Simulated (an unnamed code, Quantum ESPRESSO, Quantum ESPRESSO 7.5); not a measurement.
**Gate doping of 1T-SrClI, 1 layer**

How rigid are the bands of 1T-SrClI, 1 layer under field-effect doping?

Main program and level: Quantum ESPRESSO 7.5; plane-wave DFT, PBE, GBRV ultrasoft pseudopotentials (geometry by the unnamed code with PAW datasets; geometry under PBE).

### 1. Starting point

The cell holds 3 atoms: 1 I, 1 Sr and 1 Cl. Its edges and angles: a = 4.265 Å, b = 4.265 Å, c = 25.657 Å, α = 90.0°, β = 90.0°, γ = 120.0°. It derives from SrClI. Vacuum lies along c.

This sheet is a model structure: its symmetry is held, and its stability is not tested here.

### 2. Geometry from the unnamed code

A relaxation in the unnamed code fixes the structure of this slab for the runs on it.

The input, input.yaml:

```yaml
crystal:
  lattice:
    - [4.265215, 0.0, 0.0]
    - [-2.1326075, 3.6937845426, 0.0]
    - [0.0, 0.0, 25.6574781035]
  atoms:
    - { symbol: I, position: [0.6666666667, 0.3333333333, 0.4287249104] }
    - { symbol: Sr, position: [0.0, 0.0, 0.5121340026] }
    - { symbol: Cl, position: [0.3333333333, 0.6666666667, 0.5712750896] }
kpoints:
  mp_grid: { grid: [6, 6, 1] }
hamiltonian:
  xc: pbe
scf:
  occupations: { method: fermi_dirac, width: 0.05 }
  convergence: { dr2_threshold: 1.0e-08 }
efield:
  axis: 3
  dipole_correction: true
  ramp_position: 0.97
  ramp_width: 0.04
relax:
  f_tol: 0.01
  cell: { fix: [c, alpha, beta] }
output:
  write_potential: true
  write_density: true
  volumetric_format: npy
```

Run with:

```sh
dft run input.yaml --threads 4 --pin off --max-ram 8192MiB --backend cpu --events-out ev --progress --plain --runs-dir out
```

Numbers of over 12 decimals in the logs are rounded to 6 here.

The log of the run:

```text
Warning: relax.cell: scf.convergence.dr2_threshold = 1e-8 eV is looser than the 3e-10 eV advised for a relaxation that steers and ends on the stress (1e-10 eV for each atom of the cell: 3). What an SCF threshold leaves in a stress goes as its square root, and in the free energy as the threshold itself, and one threshold admits the most on a small cell: [figures from the program's tests cut] Set scf.convergence.dr2_threshold to 3e-10 eV or tighter. The threshold is an SCF's pass mark: one that does not reach it within its budget of iterations ends unconverged, or closes short of it on a stop that the run arms, and scf.convergence.dr2_threshold's page says what that costs each kind of run
Engine: dft, aarch64-unknown-linux-gnu
Pseudopotentials: kind: paw
Pseudopotential: I, paw, valence charge 17, recommended cutoff 420 eV (normal), I.paw
Pseudopotential: Sr, paw, valence charge 10, recommended cutoff 420 eV (normal), Sr.paw
Pseudopotential: Cl, paw, valence charge 7, recommended cutoff 420 eV (normal), Cl.paw
Functional definition: PBE
  parameter kappa = 0.804
  parameter beta = 0.066725
  exchange = pbe_x(kappa = kappa, mu = beta*pi^2/3)
  correlation = pbe_c(beta = beta)
Crystal: 3 atoms, lattice volume = 404.228 Å³
Basis set: ecut = 420 eV, 7891 PW (Γ), exchange–correlation on 60×60×360 points (8 copies of the dense FFT grid, shifted against one another)
Bands: 21, of which v1, the nominal top of the filled ones, is band 17 counted from 1 (16 counted from 0)
Symmetry: 6 space group operations
Space group: P3m1 (ITA 156), of the structure as read, at distance tolerance 7.4e-5 Å
k-points: 7 of 36 (time reversal used)
Non-local potential: I, projectors of the file, l = 0: 2, l = 1: 2, l = 2: 2, l = 3: 2
Non-local potential: Sr, projectors of the file, l = 0: 3, l = 1: 2, l = 2: 2
Non-local potential: Cl, projectors of the file, l = 0: 2, l = 1: 2, l = 2: 2
PAW form: soft (Blöchl's): semilocal exchange-correlation on the pseudo side does not see the compensation charge
PAW one-centre angular grid: I, 590 points (default); XC on 64 Gauss nodes
PAW one-centre angular grid: Sr, 110 points (default); XC on 64 Gauss nodes
PAW one-centre angular grid: Cl, 110 points (default); XC on 64 Gauss nodes
Initial density: superposition of atomic densities (neutral atoms: chi_scale 0, normalization atom), corrected by the library's trained network
Initial wavefunctions: pseudopotential atomic-orbital guess
Functional: x = pbe(κ = 0.804, μ = 0.219515), c = pbe(β = 0.066725)
SCF iter   1: F=—  HF=-12142.677605 eV  |F-HF|=—  |Δ(HF+E_count)|=         —  Δρ=4.68e-4  dr2=6.02e-3  ethr=1.77e-3  p=0.038 e·Å  D=1.69e-2 V/Å  ΔV_dip=-0.43 eV  dr2_dipole=3.08e-4  V_vac-E_F(+/−)=4.21/4.64 eV  ⟨swp⟩=16.6  Hψ=1365  notcnv=0
efield: sawtooth ramp at fractional position 0.9700 (set: `efield.ramp_position`, or a place that a band, a saddle search or an elastic batch's reference lends), width 0.0400; the density the first Hamiltonian is built on has a dipole p = 0.038 e·Å; the dipole correction subtracts the counter field D = 1.69e-2 V/Å, which shifts the + side's vacuum level by -0.43 eV against the − side's; the planar-averaged density in the ramp window peaks in size at 4.2e-6 e/Å³
preconditioner: auto → Resta (q_TF=auto, 1.806 Å⁻¹)  ε∞=1.7  [insulator: Δε(μ)=3.548 eV  Ē_g=8.453 eV  σ=0.050 eV  W_gap=1.00  n_scr=44 (ndim 8)  ℏωp=6.9 eV  f_vac=0.719  D(μ)=0.00/eV (n_scr^D=0)  ε∞_Penn≈1.7  vacuum switching on, ρ_ref=5.2e-3 e/Å³]
SCF iter   2: F=—  HF=-12142.681215 eV  |F-HF|=—  |Δ(HF+E_count)|=   3.61e-3  Δρ=5.31e-4  dr2=5.46e-3  ethr=1.77e-5  p=0.048 e·Å  D=2.14e-2 V/Å  ΔV_dip=-0.55 eV  dr2_dipole=2.77e-4  V_vac-E_F(+/−)=4.24/4.78 eV  ⟨swp⟩=3.1  Hψ=379  notcnv=0
SCF iter   3: F=—  HF=-12142.680178 eV  |F-HF|=—  |Δ(HF+E_count)|=   1.04e-3  Δρ=2.49e-4  dr2=6.92e-4  ethr=1.61e-5  p=0.042 e·Å  D=1.88e-2 V/Å  ΔV_dip=-0.48 eV  dr2_dipole=1.01e-6  V_vac-E_F(+/−)=4.25/4.74 eV  ⟨swp⟩=2.0  Hψ=166  notcnv=0
SCF iter   4: F=—  HF=-12142.680365 eV  |F-HF|=—  |Δ(HF+E_count)|=   1.87e-4  Δρ=1.37e-4  dr2=1.77e-4  ethr=2.03e-6  p=0.043 e·Å  D=1.92e-2 V/Å  ΔV_dip=-0.49 eV  dr2_dipole=5.36e-6  V_vac-E_F(+/−)=4.24/4.74 eV  ⟨swp⟩=2.6  Hψ=237  notcnv=0
SCF iter   5: F=—  HF=-12142.680476 eV  |F-HF|=—  |Δ(HF+E_count)|=   1.11e-4  Δρ=8.96e-5  dr2=1.34e-4  ethr=5.20e-7  p=0.041 e·Å  D=1.83e-2 V/Å  ΔV_dip=-0.47 eV  dr2_dipole=1.30e-6  V_vac-E_F(+/−)=4.27/4.74 eV  ⟨swp⟩=2.0  Hψ=192  notcnv=0
SCF iter   6: F=—  HF=-12142.680453 eV  |F-HF|=—  |Δ(HF+E_count)|=   2.28e-5  Δρ=1.22e-5  dr2=1.49e-6  ethr=3.95e-7  p=0.041 e·Å  D=1.84e-2 V/Å  ΔV_dip=-0.47 eV  dr2_dipole=1.32e-8  V_vac-E_F(+/−)=4.28/4.75 eV  ⟨swp⟩=2.0  Hψ=189  notcnv=0
SCF iter   7: F=—  HF=-12142.680288 eV  |F-HF|=—  |Δ(HF+E_count)|=   1.65e-4  Δρ=6.05e-6  dr2=4.01e-7  ethr=4.38e-9  p=0.041 e·Å  D=1.83e-2 V/Å  ΔV_dip=-0.47 eV  dr2_dipole=1.41e-9  V_vac-E_F(+/−)=4.29/4.76 eV  ⟨swp⟩=2.3  Hψ=243  notcnv=0
SCF iter   8: F=-12142.680288 eV  HF=-12142.680288 eV  |F-HF|=6.24e-10  |Δ(HF+E_count)|=   1.83e-7  Δρ=9.01e-7  dr2=8.38e-9  ethr=2.94e-11  p=0.041 e·Å  D=1.83e-2 V/Å  ΔV_dip=-0.47 eV  dr2_dipole=2.02e-11  V_vac-E_F(+/−)=4.29/4.76 eV  ⟨swp⟩=9.1  Hψ=1198  notcnv=0
SCF 1 converged in 8 iterations: F = -12142.680288 eV  dr2 = 8.38e-9
  greatest PAW one-centre occupation: 0.999 electrons in one spin orbital (limit 2), on the I atom at site 0 (counted from 0), in its partial waves of l = 2
relax step   1: F+E_penalty+E_count = -12142.68028828 eV  Δ(F+E_penalty+E_count) = +0.000e0 eV  max|allowed force component| = 2.550e-1 eV/Å  Δτ_max = 0.0000 Å  P = +0.409 GPa  Ω = 404.228 Å³  fix = [c, alpha, beta]  reactions: c -0.278 GPa  (8 SCF iters, accepted)
Crystal: 3 atoms, lattice volume = 433.154 Å³
Basis set: ecut = 420 eV, 8575 PW (Γ), exchange–correlation on 60×60×360 points (8 copies of the dense FFT grid, shifted against one another)
Initial density: handed on by an earlier stage of this run
Initial wavefunctions: those handed on with the density
iter 1 solved again at ethr=9.93e-5 eV; its pass at ethr=3.10e-3 eV (dr2=3.38e-2 eV) is discarded
SCF iter   1: F=—  HF=-12142.813322 eV  |F-HF|=—  |Δ(HF+E_count)|=         —  Δρ=2.24e-3  dr2=3.43e-2  ethr=9.93e-5  p=0.044 e·Å  D=1.83e-2 V/Å  ΔV_dip=-0.47 eV  dr2_dipole=1.79e-7  V_vac-E_F(+/−)=4.21/4.68 eV  ⟨swp⟩=2.3  Hψ=1266  notcnv=0
[...]
SCF 3 converged in 8 iterations: F = -12142.854015 eV  dr2 = 4.87e-10
relax step   3: F+E_penalty+E_count = -12142.85401539 eV  Δ(F+E_penalty+E_count) = -4.757e-2 eV  max|allowed force component| = 1.970e-1 eV/Å  Δτ_max = 0.0622 Å  P = +0.048 GPa  Ω = 464.281 Å³  energy of the carried Pulay correction = -6.652e-4 eV  fix = [c, alpha, beta]  reactions: c +0.006 GPa  (8 SCF iters, accepted)
[...]
relax step   4: F+E_penalty+E_count = -12142.85652039 eV  Δ(F+E_penalty+E_count) = -2.505e-3 eV  max|allowed force component| = 1.443e-1 eV/Å  Δτ_max = 0.0711 Å  P = +0.004 GPa  Ω = 475.698 Å³  energy of the carried Pulay correction = -7.814e-4 eV  fix = [c, alpha, beta]  reactions: c +0.017 GPa  (7 SCF iters, accepted)
[...]
relax step   5: F+E_penalty+E_count = -12142.85936413 eV  Δ(F+E_penalty+E_count) = -2.844e-3 eV  max|allowed force component| = 5.656e-3 eV/Å  Δτ_max = 0.0300 Å  P = +0.002 GPa  Ω = 472.336 Å³  energy of the carried Pulay correction = -7.475e-4 eV  fix = [c, alpha, beta]  reactions: c +0.003 GPa  (7 SCF iters, accepted)
Basis set: ecut = 420 eV, 9307 PW (Γ), exchange–correlation on 64×64×360 points (8 copies of the dense FFT grid, shifted against one another)
Initial wavefunctions: pseudopotential atomic-orbital guess (no wavefunctions were taken with the density)
iter 1 solved again at ethr=2.65e-6 eV; its pass at ethr=3.10e-3 eV (dr2=9.02e-4 eV) is discarded
SCF iter   1: F=—  HF=-12142.831467 eV  |F-HF|=—  |Δ(HF+E_count)|=         —  Δρ=5.15e-4  dr2=5.06e-5  ethr=2.65e-6  p=0.073 e·Å  D=2.80e-2 V/Å  ΔV_dip=-0.72 eV  dr2_dipole=1.81e-6  V_vac-E_F(+/−)=4.07/4.79 eV  ⟨swp⟩=3.6  Hψ=1794  notcnv=0
efield: sawtooth ramp at fractional position 0.9700 (set: `efield.ramp_position`, or a place that a band, a saddle search or an elastic batch's reference lends), width 0.0400; the density the first Hamiltonian is built on has a dipole p = 0.073 e·Å; the dipole correction subtracts the counter field D = 2.80e-2 V/Å, which shifts the + side's vacuum level by -0.72 eV against the − side's; the planar-averaged density in the ramp window peaks in size at 3.8e-6 e/Å³
preconditioner: auto → Resta (q_TF=auto, 1.760 Å⁻¹)  ε∞=1.6  [insulator: Δε(μ)=4.352 eV  Ē_g=8.344 eV  σ=0.050 eV  W_gap=1.00  n_scr=56 (ndim 8)  ℏωp=6.4 eV  f_vac=0.739  D(μ)=0.00/eV (n_scr^D=0)  ε∞_Penn≈1.6  vacuum switching on, ρ_ref=5.0e-3 e/Å³]
SCF iter   2: F=—  HF=-12142.850914 eV  |F-HF|=—  |Δ(HF+E_count)|=   1.94e-2  Δρ=2.58e-4  dr2=1.45e-5  ethr=1.49e-7  p=0.074 e·Å  D=2.84e-2 V/Å  ΔV_dip=-0.73 eV  dr2_dipole=7.69e-7  V_vac-E_F(+/−)=4.07/4.79 eV  ⟨swp⟩=3.3  Hψ=284  notcnv=0
SCF iter   3: F=—  HF=-12142.857931 eV  |F-HF|=—  |Δ(HF+E_count)|=   7.02e-3  Δρ=1.18e-4  dr2=3.59e-6  ethr=4.28e-8  p=0.073 e·Å  D=2.81e-2 V/Å  ΔV_dip=-0.72 eV  dr2_dipole=1.36e-9  V_vac-E_F(+/−)=4.07/4.79 eV  ⟨swp⟩=3.0  Hψ=217  notcnv=0
SCF iter   4: F=—  HF=-12142.860067 eV  |F-HF|=—  |Δ(HF+E_count)|=   2.14e-3  Δρ=4.34e-5  dr2=9.67e-7  ethr=1.06e-8  p=0.073 e·Å  D=2.81e-2 V/Å  ΔV_dip=-0.72 eV  dr2_dipole=1.25e-7  V_vac-E_F(+/−)=4.06/4.79 eV  ⟨swp⟩=3.0  Hψ=238  notcnv=0
SCF iter   5: F=—  HF=-12142.860477 eV  |F-HF|=—  |Δ(HF+E_count)|=   4.10e-4  Δρ=3.87e-6  dr2=9.78e-8  ethr=2.85e-9  p=0.073 e·Å  D=2.80e-2 V/Å  ΔV_dip=-0.72 eV  dr2_dipole=7.10e-9  V_vac-E_F(+/−)=4.07/4.78 eV  ⟨swp⟩=2.1  Hψ=196  notcnv=0
SCF iter   6: F=-12142.860481 eV  HF=-12142.860481 eV  |F-HF|=2.16e-7  |Δ(HF+E_count)|=   3.74e-6  Δρ=9.42e-7  dr2=5.74e-9  ethr=2.94e-11  p=0.073 e·Å  D=2.80e-2 V/Å  ΔV_dip=-0.72 eV  dr2_dipole=2.44e-10  V_vac-E_F(+/−)=4.07/4.78 eV  ⟨swp⟩=14.0  Hψ=1373  notcnv=0
SCF 6 converged in 6 iterations: F = -12142.860481 eV  dr2 = 5.74e-9
relax step   6: F+E_penalty+E_count = -12142.86048088 eV  Δ(F+E_penalty+E_count) = -1.117e-3 eV  max|allowed force component| = 5.697e-3 eV/Å  Δτ_max = 0.0000 Å  P = +0.006 GPa  Ω = 472.336 Å³  fix = [c, alpha, beta]  reactions: c +0.003 GPa  stress off target by 6.99e-3 GPa on what of the cell is left free  SCF on the basis re-selected at this cell (its energy is not comparable with the rows above)  (6 SCF iters)
basis re-selected at this cell: Δ(F+E_penalty+E_count) = -1.117e-3 eV, ΔP = +0.004 GPa vs the last step (what re-selecting the basis moved, of the pressure what is left beyond the Pulay correction that the steps carried, after the strain that the cell walked since its last selection, with what the two solves' SCF thresholds leave and, on support functions, any second-order correction that the steps lacked; it is no measure of the basis error at this ecutwfc). The dense FFT grid was sized anew with the basis: this SCF ran on 32×32×180 points, the steps before it on 30×30×180, so part of this shift can come from that change (see relax.cell in the input reference). [rest of the remark cut]
WARN: The output density's exchange-correlation potential varies sharply where the density is thin. Do not read a vacuum level from v_tot or v_xc, or from such a field of the output density. On a cell that repeats whose density bears no net charge and no dipole along the vacuum's axis use v_es (v_loc + v_h of the components); under efield.dipole_correction with no amplitude use v_es + v_field, which holds any externa [...]
SCF converged after 6 iterations
Free energy (F): -12142.860481 eV
Harris-Foulkes:  -12142.860481 eV  (|F-HF|=2.16e-7)
Internal energy: -12142.860481 eV  (E = F + TS)
E sigma→0 (E₀):  -12142.860481 eV
Fermi energy:    -2.022617 eV
Dipole field:    D = 0.027956 V/Å  (p = 0.072973 e·Å, saw-weighted, corrected)
Work function:   Φ+ = 4.0656 eV   Φ− = 4.7829 eV
Levels:          The Fermi level and band energies are counted from a zero that moves with the ramp; work functions are not
--- Per-component energies (eV) ---
  E_band       = -799.354356
  E_kinetic    = 594.348909
  E_local      = -19070.391831  (includes V_loc(G=0)·N_el)
  E_nonlocal   = 140.067035
  E_hartree    = 9202.324124
  E_xc         = -408.718028
  E_vxc        = -412.830907  (∫ρ·V_xc dr)
  E_paw        = -8170.902240  (= ΣΔE_a)
  E_vpaw       = -455.318447  (= ΣTr[D̂ρ^β])
  E_aug_tail   = 0.000074  (compensation charges beyond the density's cutoff)
  E_efield     = 0.001020  (sawtooth field / dipole correction)
  E_vefield    = 0.119935  (∫n·V_field dr)
  E_ewald      = 5570.410456
  E_smearing   = -0.000000  (= −TS)
  E_closure    = 0.000000  (closes the sum)
  Σ components = -12142.860481   (vs F -12142.860481, Δ=0.00e0)
--- Forces (eV/Å), atoms counted from 1 ---
  atom   1  I      0.00000000     0.00000000    -0.00126902
  atom   2  Sr     0.00000000    -0.00000000    -0.00442561
  atom   3  Cl     0.00000000    -0.00000000     0.00569871
  max |Σ_I F_I| component: 4.08e-6 eV/Å
--- Stress (GPa, compression-positive) ---
        0.006994       0.000000      -0.000000
        0.000000       0.006994       0.000000
        0.000000       0.000000       0.003309
  P = ⅓ Tr σ = 0.0058 GPa (0.058 kbar)
--- Band table (eV; the first three rows and the last of 7) ---
  k-point 0: bands = [... 13 lower, -6.3988, -4.8391, -4.2312, -4.2312, 0.1399, 1.1063, 1.1063, 1.2332]
  k-point 1: bands = [... 13 lower, -6.3800, -4.8099, -4.5874, -4.3264, 0.5162, 0.8657, 1.4012, 1.5839]
  k-point 2: bands = [... 13 lower, -6.2615, -5.1873, -4.7153, -4.4930, 0.4156, 1.3922, 1.8323, 2.0502]
  k-point 6: bands = [... 13 lower, -6.1720, -5.1443, -5.0586, -4.7756, 1.0834, 1.3177, 1.8019, 2.5321]
--- Relaxed structure (5 steps of the walk, 5 accepted, 1 SCFs on fresh bases) ---
  F+E_penalty+E_count = -12142.86048088 eV   max|allowed force component| = 5.697e-3 eV/Å   (the final SCF, on the basis selected at the relaxed cell)
  cell:  # Å, volume = 472.3357 Å³
    - [4.610554, 0, 0]
    - [-2.305277, 3.992857, 0]
    - [0, 0, 25.6574781035]
  atoms:
    - { symbol: I, position: [0.666667, 0.333333, 0.437413] }
    - { symbol: Sr, position: [0, 0, 0.512190] }
    - { symbol: Cl, position: [0.333333, 0.666667, 0.562532] }
```

Wall time 8.8 s (4 threads of Arm Neoverse V2, shared host); peak memory 0.69 GiB.

Step by step:

```csv
step,energy less that of the first step (eV),largest force component (eV/Å),pressure (GPa),volume (Å³)
1,0.0000,0.2550,0.41,404.23
2,-0.1262,0.0792,0.37,433.15
3,-0.1737,0.1970,0.05,464.28
4,-0.1762,0.1443,0.00,475.70
5,-0.1791,0.0057,0.00,472.34
6*,-0.1802,0.0057,0.01,472.34
```

Relaxation steps marked * repeat the geometry before them on a plane-wave basis chosen anew for their cell, so energy and pressure can jump there.

Forces are held to the 6 operations that the run works with; a distortion that breaks them can't arise in this run.

```csv
cell as run,before,after,change
a (Å),4.265,4.611,+8.1 %
b (Å),4.265,4.611,+8.1 %
```

The atoms that moved most (Å, along periodic axes as changes of fractional coordinates times the final cell, across vacuum about the mean position):

```csv
atom,dx,dy,dz,length
Cl3,0.000,0.000,-0.224,0.224
I1,0.000,0.000,0.223,0.223
```

The relaxed structure:

```cif
data_structure
_symmetry_space_group_name_H-M 'P 1'
_symmetry_Int_Tables_number 1
_cell_length_a 4.6106
_cell_length_b 4.6106
_cell_length_c 25.6575
_cell_angle_alpha 90.000
_cell_angle_beta 90.000
_cell_angle_gamma 120.000
_cell_volume 472.34
loop_
_atom_site_label
_atom_site_type_symbol
_atom_site_fract_x
_atom_site_fract_y
_atom_site_fract_z
_atom_site_occupancy
I1 I 0.66667 0.33333 0.43741 1
Sr2 Sr 0.00000 0.00000 0.51219 1
Cl3 Cl 0.33333 0.66667 0.56253 1
```

Read from the output:

* free energy: -12142.8605 eV
* Fermi energy: -2.023 eV
* gap by band count: 4.371 eV
* symmetry operations: 6
* dipole along the normal: 0.07297 e·Å
* vacuum level at the upper face over a Fermi level inside the gap: 4.066 eV
* vacuum level at the lower face over a Fermi level inside the gap: 4.783 eV

[end of part 1 of 8]

[Logs are printed without paths, hosts, clocks, repeated set-up lines and the standing remarks that a program may print on its own settings, such as how far it seeks lower states.]

[Hosts, paths, dates, database ids (printed as entryN), source tags and the programs' standing remarks are cut or masked in the printed files.]

[Maps of the electrostatic potential energy from the unnamed code leave out the sawtooth potential of an applied field or a dipole correction, so their vacuum need not be flat; planar profiles and work functions include it.]
